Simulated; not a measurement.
# Al(111) slab, 5 layers: phonon inputs changed

Aim: a phonon run on Al(111) slab, 5 layers at the usual settings, then tests of other inputs against it.

Program: an electronic-structure code. Level of theory: DFT LDA, scalar-relativistic, plane waves, PAW; PAW set soft_1. Results are calculated unless marked as measured.

**1. The structure**

The cell holds 5 atoms: 5 Al. Cell: a = 2.762 Å, b = 2.762 Å, c = 42.460 Å, α = 90.0°, β = 90.0°, γ = 120.0°. Vacuum lies along c.

**2. Zone-centre response**

The cell comes from relaxations at this level that are not shown. The zone centre comes first: it holds the modes that light can see, as far as symmetry allows. No field response is asked, since the mesh shows no gap.

File input.yaml:

```yaml
crystal:
  lattice:
    - [2.7621451829, 2.7912e-06, 0.0]
    - [-1.3810750087, 2.3920865017, 0.0]
    - [0.0, 0.0, 42.460003127]
  atoms:
    - { symbol: Al, position: [0.0, 0.0, 0.1516320482] }
    - { symbol: Al, position: [0.3333333333, 0.6666666667, 0.2075555324] }
    - { symbol: Al, position: [0.6666666667, 0.3333333333, 0.262953113] }
    - { symbol: Al, position: [0.0, 0.0, 0.3183506936] }
    - { symbol: Al, position: [0.3333333333, 0.6666666667, 0.3742741778] }
  periodic: [true, true, false]
kpoints:
  mp_grid: { grid: [18, 18, 1] }
hamiltonian:
  xc: lda
  pseudopotentials: { kind: paw, paw: { folder: soft_1 }, xc_functional: pbe }
scf:
  occupations: { method: methfessel_paxton, width: 0.2 }
output:
  eigenvalues: true
phonons:
  method: dfpt
```

On the command line:

```bash
> dft run input.yaml --threads 4 --pin off --max-ram 16384MiB --backend cpu --events-out ev --progress --plain --runs-dir out
```

Numbers of over 12 decimals in the logs are rounded to 6 here.

Output:

```text
Warning: crystal.symmetry: narrowed to the stabiliser of the run's FFT grids — unitary ops 12 → 6. A phonons.method: dfpt run fills in the rows of the dynamical matrix that it does not solve by its symmetry operations, which is exact only for operations that map its FFT grids onto themselves: filled in by any other, the frequencies could depend on the order in which like atoms are typed, or, by more than the grids' own error, on where the crystal sits among the grids' points. Excluded: 6 operations. The run can therefore solve more perturbations, solve them on more k-points, or both, and cost more. [rest of the remark cut]
Engine: dft, aarch64-unknown-linux-gnu
Pseudopotentials: kind: paw
Pseudopotential: Al, paw, valence charge 3, recommended cutoff 420 eV (normal), soft_1/Al.paw
Functional definition: SPW92
  exchange = slater_x
  correlation = pw_c
Crystal: 5 atoms, lattice volume = 280.546 Å³
Basis set: ecut = 420 eV, 5463 PW (Γ), exchange–correlation on 40×40×576 points (8 copies of the dense FFT grid, shifted against one another)
Bands: 13, of which v1, the nominal top of the filled ones, is band 8 counted from 1 (7 counted from 0)
Symmetry: 12 space group operations
k-points: 91 of 324 (irreducible under 2 space group operations, time reversal used)
Non-local potential: Al, projectors of the file, l = 0: 2, l = 1: 2, l = 2: 1
PAW form: soft (Blöchl's): semilocal exchange-correlation on the pseudo side does not see the compensation charge
PAW frozen core: Al, regenerated for the run's functional, and the local potential with it (the file was generated under x = pbe(κ = 0.804, μ = 0.219515), c = pbe(β = 0.066725))
PAW one-centre angular grid: Al, 110 points (default); XC on 64 Gauss nodes
Initial density: superposition of atomic densities (neutral atoms: chi_scale 0, normalization atom)
Initial wavefunctions: pseudopotential atomic-orbital guess
Functional: x = slater, c = lda
SCF iter   1: F=—  HF=-2564.443146 eV  |F-HF|=—  |Δ(HF+E_count)|=         —  Δρ=1.49e-2  dr2=7.05e0  ethr=3.10e-3  ⟨swp⟩=11.7  Hψ=13271  notcnv=0
preconditioner: auto → LDOS  [metal: Δε(μ)=0.053 eV  Ē_g=7.337 eV  σ=0.200 eV  W_gap=0.22  n_scr=22 (ndim 8)  ℏωp=8.6 eV  f_vac=0.639  D(μ)=2.37/eV (n_scr^D=16)  β→1.0]
SCF iter   2: F=—  HF=-2563.632112 eV  |F-HF|=—  |Δ(HF+E_count)|=   8.11e-1  S|Δr|=    0.00e0  Δρ=7.17e-3  dr2=6.48e-1  ethr=3.10e-3  ⟨swp⟩=4.1  Hψ=3439  notcnv=0  defer=56
SCF iter   3: F=—  HF=-2563.571121 eV  |F-HF|=—  |Δ(HF+E_count)|=   6.10e-2  S|Δr|=    0.00e0  Δρ=1.41e-3  dr2=4.48e-2  ethr=3.10e-3  ⟨swp⟩=3.4  Hψ=2480  notcnv=0  defer=56
SCF iter   4: F=—  HF=-2563.564458 eV  |F-HF|=—  |Δ(HF+E_count)|=   6.66e-3  S|Δr|=    0.00e0  Δρ=3.12e-4  dr2=5.15e-4  ethr=2.98e-4  ⟨swp⟩=2.3  Hψ=2349  notcnv=0  defer=59
SCF iter   5: F=—  HF=-2563.564559 eV  |F-HF|=—  |Δ(HF+E_count)|=   1.01e-4  S|Δr|=    0.00e0  Δρ=8.96e-5  dr2=7.95e-5  ethr=3.44e-6  ⟨swp⟩=3.3  Hψ=2554  notcnv=0  defer=59
SCF iter   6: F=—  HF=-2563.564569 eV  |F-HF|=—  |Δ(HF+E_count)|=   1.03e-5  S|Δr|=    0.00e0  Δρ=1.05e-5  dr2=1.27e-6  ethr=5.30e-7  ⟨swp⟩=2.0  Hψ=1566  notcnv=0  defer=59
SCF iter   7: F=—  HF=-2563.564585 eV  |F-HF|=—  |Δ(HF+E_count)|=   1.52e-5  S|Δr|=    0.00e0  Δρ=1.92e-6  dr2=1.65e-8  ethr=8.44e-9  ⟨swp⟩=3.3  Hψ=2472  notcnv=0  defer=60
SCF iter   8: F=—  HF=-2563.564585 eV  |F-HF|=—  |Δ(HF+E_count)|=   8.23e-8  S|Δr|=    0.00e0  Δρ=2.86e-7  dr2=2.69e-10  ethr=1.10e-10  ⟨swp⟩=3.4  Hψ=2479  notcnv=0  defer=60
SCF iter   9: F=-2563.564585 eV  HF=-2563.564585 eV  |F-HF|=4.62e-10  |Δ(HF+E_count)|=   6.77e-9  S|Δr|=    0.00e0  Δρ=4.23e-8  dr2=6.62e-12  ethr=1.00e-12  ⟨swp⟩=20.0  Hψ=13729  notcnv=0
SCF 1 converged in 9 iterations: F = -2563.564585 eV  dr2 = 6.62e-12
  greatest PAW one-centre occupation: 0.472 electrons in one spin orbital (limit 2), on the Al atom at site 4 (counted from 0), in its partial waves of l = 0
DFPT response loops at Γ: preconditioner auto → none (partly filled bands, converged f_vac=0.653); β = 0.50; Broyden in place of MSR1
SCF converged after 9 iterations
Stability not checked: this state was not tested for a lower state beside it, because cold or Methfessel-Paxton smearing, or corrected tetrahedra, fill the levels in a way that the test cannot read (fill_not_monotonic; see scf.lower_state_search)
Free energy (F): -2563.564585 eV
Harris-Foulkes:  -2563.564585 eV  (|F-HF|=4.62e-10)
Internal energy: -2563.564519 eV  (E = F + TS)
E sigma→0 (E₀):  -2563.564568 eV
Entropy (-TS):   -0.000066 eV (-0.013 meV/atom)
Fermi energy:    -4.234301 eV
--- Per-component energies (eV) ---
  E_band       = -128.505483
  E_kinetic    = 113.567814
  E_local      = -20582.004612  (includes V_loc(G=0)·N_el)
  E_nonlocal   = 54.229837
  E_hartree    = 10226.082792
  E_xc         = -186.734969
  E_vxc        = -147.040459  (∫ρ·V_xc dr)
  E_paw        = -2226.346306  (= ΣΔE_a)
  E_vpaw       = -19.423741  (= ΣTr[D̂ρ^β])
  E_aug_tail   = -0.000021  (compensation charges beyond the density's cutoff)
  E_ewald      = 10037.362364
  E_core_change = 0.278583  (= ΣΔE_core)
  E_smearing   = -0.000066  (= −TS)
  E_closure    = 0.000000  (closes the sum)
  Σ components = -2563.564585   (vs F -2563.564585, Δ=0.00e0)
--- Band table (eV; the first three rows and the last of 91) ---
  k-point 0: bands = [... 4 lower, -10.3590, -8.1964, -5.8588, -3.5040, -1.5027 (-1.5028°), -0.3693 (-0.3790°), 0.2341, 0.7214, ... 1 higher]
  k-point 1: bands = [... 4 lower, -10.2809, -8.1220, -5.7845, -3.4305, -1.4282 (-1.4283°), -0.2915 (-0.3011°), 0.3124, 0.7999, ... 1 higher]
  k-point 2: bands = [... 4 lower, -10.0471, -7.8990, -5.5623, -3.2117, -1.2073 (-1.2074°), -0.0597 (-0.0687°), 0.5455, 1.0337, ... 1 higher]
  k-point 90: bands = [... 4 lower, -5.9618, -5.2624, -4.5886, -4.0605, -3.5453, -3.5222, -3.1274, -2.4600, ... 1 higher]
  ° read free of the cell's end (the report's vacuum.weakly_bound_levels)
--- Phonons (Γ-DFPT): 10 representative perturbations + reference, on 91 of 324 k-points (Σ response iterations 35) ---
  ASR residual: 1.485e-5 → 0.000e0 eV/Å²; symmetrization residual: 8.977e-6 eV/Å²
  The last average, over the group as it would stand without the narrowing to the FFT grids, took up to 2.521e-6 eV/Å² of the zone centre's force constants
  ASR residual per site (eV/Å²): 1.10e-5 5.06e-6 1.16e-5 2.10e-6 1.48e-5
  Γ frequencies (cm⁻¹): 0.00 0.00 0.00 42.25 42.25 81.87 81.87 96.04 111.67 111.67 130.54 130.54 172.63 258.07 302.69
  non-analytic LO–TO correction: not included (Born effective charges unavailable; polar crystals: no LO–TO splitting at Γ)
```

The job ended after 71 s (4 threads of Arm Neoverse V1, shared host; peak memory 1.4 GiB; 4.6 min of CPU time).

The column dr2 measures how far the density is from self-consistency, as an energy; F and HF (Harris–Foulkes) agree once it is small.

This step gave:

```
gap on the k-mesh                                       : 0 eV
sum-rule residual before enforcement                    : 1.48e-5 eV/Å²
point group                                             : -3m
area per atom                                           : 1.321 Å²
highest optical mode at the zone centre (no LO-TO term) : 302.7 cm⁻¹
lowest optical zone-centre mode                         : 42.25 cm⁻¹
```

Patterns of degenerate modes are one choice out of their space. Modes at Γ:

```tsv
mode	frequency (cm⁻¹)	symmetry
1	0.0	acoustic
2	0.0	acoustic
3	0.0	acoustic
4	42.2	Eg
5	42.2	Eg
6	81.9	Eu
7	81.9	Eu
8	96.0	A1g
9	111.7	Eg
10	111.7	Eg
11	130.5	Eu
12	130.5	Eu
13	172.6	A2u
14	258.1	A1g
15	302.7	A2u
```

Displacements in mode 5 (42.2 cm⁻¹), the largest set to 1:
```
Al1  0.04 -1.00  0.00
Al2  0.02 -0.56  0.00
Al3  0.00  0.00  0.00
Al4 -0.02  0.56  0.00
Al5 -0.04  1.00  0.00
```

Displacements in mode 9 (111.7 cm⁻¹), the largest set to 1:
```
Al1  0.08 -0.56  0.00
Al2 -0.14  1.00  0.00
Al3  0.00  0.00  0.00
Al4  0.14 -1.00  0.00
Al5 -0.08  0.56  0.00
```

Before it was imposed, the acoustic sum rule was missed by 1.5e-5 eV/Å². Small misses are needed for a sound result but don't prove that mesh and cutoff are converged. The lowest optical mode is real, 42.2 cm⁻¹.

**3. The dispersion**

Stability and thermal properties need the whole zone. Linear response on a 6×6×1 q mesh gives force constants as far as a supercell of that size would.

input.yaml: that of step 2 with these lines changed.

```diff
@@ -23 +23,10 @@
   method: dfpt
+  qmesh: [6, 6, 1]
+  temperatures: { t_max: 1000, t_step: 50 }
+  qpath:
+    path:
+      - [0.0, 0.0, 0.0]
+      - [0.5, 0.0, 0.0]
+      - [0.33333333, 0.33333333, 0.0]
+      - [0.0, 0.0, 0.0]
+    npoints: 10
```

Output:

```text
[...]
Crystal: 5 atoms, lattice volume = 280.546 Å³
Basis set: ecut = 420 eV, 5463 PW (Γ), exchange–correlation on 40×40×576 points (8 copies of the dense FFT grid, shifted against one another)
Bands: 13, of which v1, the nominal top of the filled ones, is band 8 counted from 1 (7 counted from 0)
Symmetry: 12 space group operations
k-points: 37 of 324 (irreducible under 6 space group operations, time reversal used)
[...]
SCF iter   1: F=—  HF=-2564.443135 eV  |F-HF|=—  |Δ(HF+E_count)|=         —  Δρ=1.49e-2  dr2=7.04e0  ethr=3.10e-3  ⟨swp⟩=12.3  Hψ=5512  notcnv=0
[...]
SCF iter  10: F=-2563.564585 eV  HF=-2563.564585 eV  |F-HF|=3.18e-12  |Δ(HF+E_count)|=  4.71e-10  S|Δr|=    0.00e0  Δρ=1.30e-8  dr2=5.59e-12  ethr=1.00e-12  ⟨swp⟩=17.0  Hψ=5062  notcnv=0
SCF 1 converged in 10 iterations: F = -2563.564585 eV  dr2 = 5.59e-12
[...]
phonons: the bands overlap, so this run is a metal and interpolates without the dipole-dipole term. If the crystal is really an insulator or semiconductor, its LO-TO splitting is missing
NSCF: frozen V_eff on 37 k-points
[...]
DFPT response loops at q = (0, 0, 0) (fractional): preconditioner auto → none (partly filled bands, converged f_vac=0.653); β = 0.50; Broyden in place of MSR1
[...]
SCF converged after 10 iterations
[...]
Free energy (F): -2563.564585 eV
[...]
Internal energy: -2563.564519 eV  (E = F + TS)
E sigma→0 (E₀):  -2563.564568 eV
Entropy (-TS):   -0.000066 eV (-0.013 meV/atom)
Fermi energy:    -4.234299 eV
[...]
--- Band table (eV; the first three rows and the last of 37) ---
  k-point 0: bands = [... 4 lower, -10.3590, -8.1964, -5.8588, -3.5040, -1.5027 (-1.5028°), -0.3694 (-0.3791°), 0.2338, 0.7206, ... 1 higher]
  k-point 1: bands = [... 4 lower, -10.2809, -8.1220, -5.7845, -3.4305, -1.4282 (-1.4283°), -0.2916 (-0.3011°), 0.3120, 0.7992, ... 1 higher]
  k-point 2: bands = [... 4 lower, -10.0471, -7.8990, -5.5623, -3.2117, -1.2073 (-1.2074°), -0.0597 (-0.0687°), 0.5452, 1.0330, ... 1 higher]
  k-point 36: bands = [... 4 lower, -6.4515, -6.4515, -5.7080, -5.7080, -5.2182, -4.5398, -3.3199, -3.3199, ... 1 higher]
  ° read free of the cell's end (the report's vacuum.weakly_bound_levels)
--- Phonons (Γ-DFPT): 10 representative perturbations + reference (Σ response iterations 35) ---
  ASR residual: 9.766e-6 → 0.000e0 eV/Å²; symmetrization residual: 4.191e-6 eV/Å²
[...]
ASR residual per site (eV/Å²): 8.96e-7 2.55e-6 9.77e-6 3.35e-6 2.25e-6
[...]
--- Phonons (arbitrary-q DFPT): 7 irreducible q on the 6×6×1 mesh ---
  q = [0.0000, 0.0000, 0.0000] (star 1, of the zone-centre solve; hermiticity 8.51e-7, symmetrization 4.26e-7, taken by the last average 2.18e-7): -0.00 0.00 0.00 42.26 42.26 81.87 81.87 96.04 111.67 111.67 130.54 130.54 172.63 258.07 302.69
  q = [0.0000, 0.1667, 0.0000] (star 6, 15 solved perturbations in 4095 linear systems a pass and spin channel, the states on 324 of 324 k-point pairs; hermiticity 1.24e-7, symmetrization 7.63e-7, taken by the last average 7.09e-7): 59.97 77.51 89.75 91.25 116.23 135.09 140.60 151.58 159.38 172.92 175.16 196.92 210.71 254.53 282.05
[...]
q = [0.1667, 0.3333, 0.0000] (star 12, 15 solved perturbations on 324 of 324 k-point pairs: no pair is spared here; hermiticity 3.84e-8, symmetrization 0.00e0, taken by the last average 1.25e-7): 134.71 140.48 163.59 187.12 206.49 211.36 212.61 220.78 229.17 241.14 295.00 303.48 311.64 315.28 328.28
[...]
sum rule: each row above includes the acoustic sum rule's correction from the zone centre's row sums; it moved no ω² by more than (0.31 cm⁻¹)²
  mesh force constants: q→R imaginary residual 1.37e-18; ASR residual 9.766e-6 → 0.000e0 eV/Å²; symmetrization residual 6.217e-15 eV/Å²
  interpolated dispersion: 31 rows × 15 modes
  density of states and harmonic sums: on the 30×30×1 q-mesh, interpolated from the force constants of a 6×6×1 supercell (no non-analytic term)
  largest difference from the sums on the solved wave vectors: F 1.90e-2 eV, S 2.48e-5 and C_V 5.74e-6 eV/K
  zero-point energy: 0.192607 eV/cell   skipped modes (ω ≤ 0): 5, of them read as no rigid motion or as one in doubt: 2 (1.333e-2 modes/cell left out, lowest -14.90 cm⁻¹)   left out of the sums: 1.11e-3 of the cell's modes: C_V's classical limit lies that fraction below 3 k_B per atom; for a crystal, a wire or a layer, F and S can be off by more, and a phonons.interpolated_qmesh denser along its periods is the remedy for the sampling
```

The job ended after 23 min (4 threads; peak memory 2.3 GiB; 1.5 h of CPU time).

This step gave:

- sum-rule residual before enforcement: 9.77e-6 eV/Å²
- lowest frequency on the path: -13.88 cm⁻¹
- highest frequency on the path or at a solved wavevector: 345.5 cm⁻¹
- lowest optical zone-centre mode: 42.26 cm⁻¹
- lowest mode on the q mesh (acoustic modes at Γ apart): 42.26 cm⁻¹

Frequencies (cm⁻¹) solved at each irreducible wavevector; negative means imaginary. Frequencies by wavevector, by row:

```tsv
q in reciprocal lattice units	star	mode 1	mode 2	mode 3	mode 4	mode 13	mode 14	mode 15
0 0 0	1	0	0	0	42.3	172.6	258.1	302.7
0 0.1667 0	6	60	77.5	89.8	91.2	210.7	254.5	282.1
0 0.3333 0	6	113.7	125.8	145.8	148.7	296.9	301.9	312.5
0 -0.5 0	3	127.5	144.4	164.7	175.8	329	332.8	345.5
0.1667 0.1667 0	6	100.9	109.3	151.7	156.9	261.7	270	276.1
0.1667 0.3333 0	12	134.7	140.5	163.6	187.1	311.6	315.3	328.3
0.3333 0.3333 0	2	146.8	146.8	174.4	180.6	290.9	306.9	306.9
```

Symmetry leaves 7 wavevectors to solve. The lowest mode among them, the acoustic zeros apart, lies at Γ and is real, 42.3 cm⁻¹. Between them the interpolated path dips to 14i cm⁻¹.

**4. Test: Raman on, field off**

The change under test: Raman on, field off. Against the base run the input also has no q mesh and a cap on SCF iterations.

This step: DFT LDA, scalar-relativistic, plane waves, PAW.

input.yaml: that of step 3 with these lines changed.

```diff
@@ -19,2 +19,3 @@
   occupations: { method: methfessel_paxton, width: 0.2 }
+  max_iter: 100
 output:
@@ -23,10 +24,3 @@
   method: dfpt
-  qmesh: [6, 6, 1]
-  temperatures: { t_max: 1000, t_step: 50 }
-  qpath:
-    path:
-      - [0.0, 0.0, 0.0]
-      - [0.5, 0.0, 0.0]
-      - [0.33333333, 0.33333333, 0.0]
-      - [0.0, 0.0, 0.0]
-    npoints: 10
+  raman: true
+  dielectric: false
```

Output:

```text
Error: invalid value for `phonons.raman`: set without dielectric: true under method: dfpt — Raman tensors are formed of the response to a field; remove raman, or set dielectric: true
```

The job ended after 0.02 s (4 threads; peak memory 0.033 GiB).

The program refused the input before any cycle.

The program's message: “Error: invalid value for `phonons.raman`: set without dielectric: true under method: dfpt — Raman tensors are formed of the response to a field; remove raman, or set dielectric: true”

The fault put into the input: Raman tensors without the field response.

(Part 1 of 2 ends here.)

[Logs are printed without paths, hosts, clocks, repeated set-up lines and the standing remarks that a program may print on its own settings, such as how far it seeks lower states.]

[Hosts, paths, dates, database ids (printed as entryN), source tags and the programs' standing remarks are cut or masked in the printed files.]
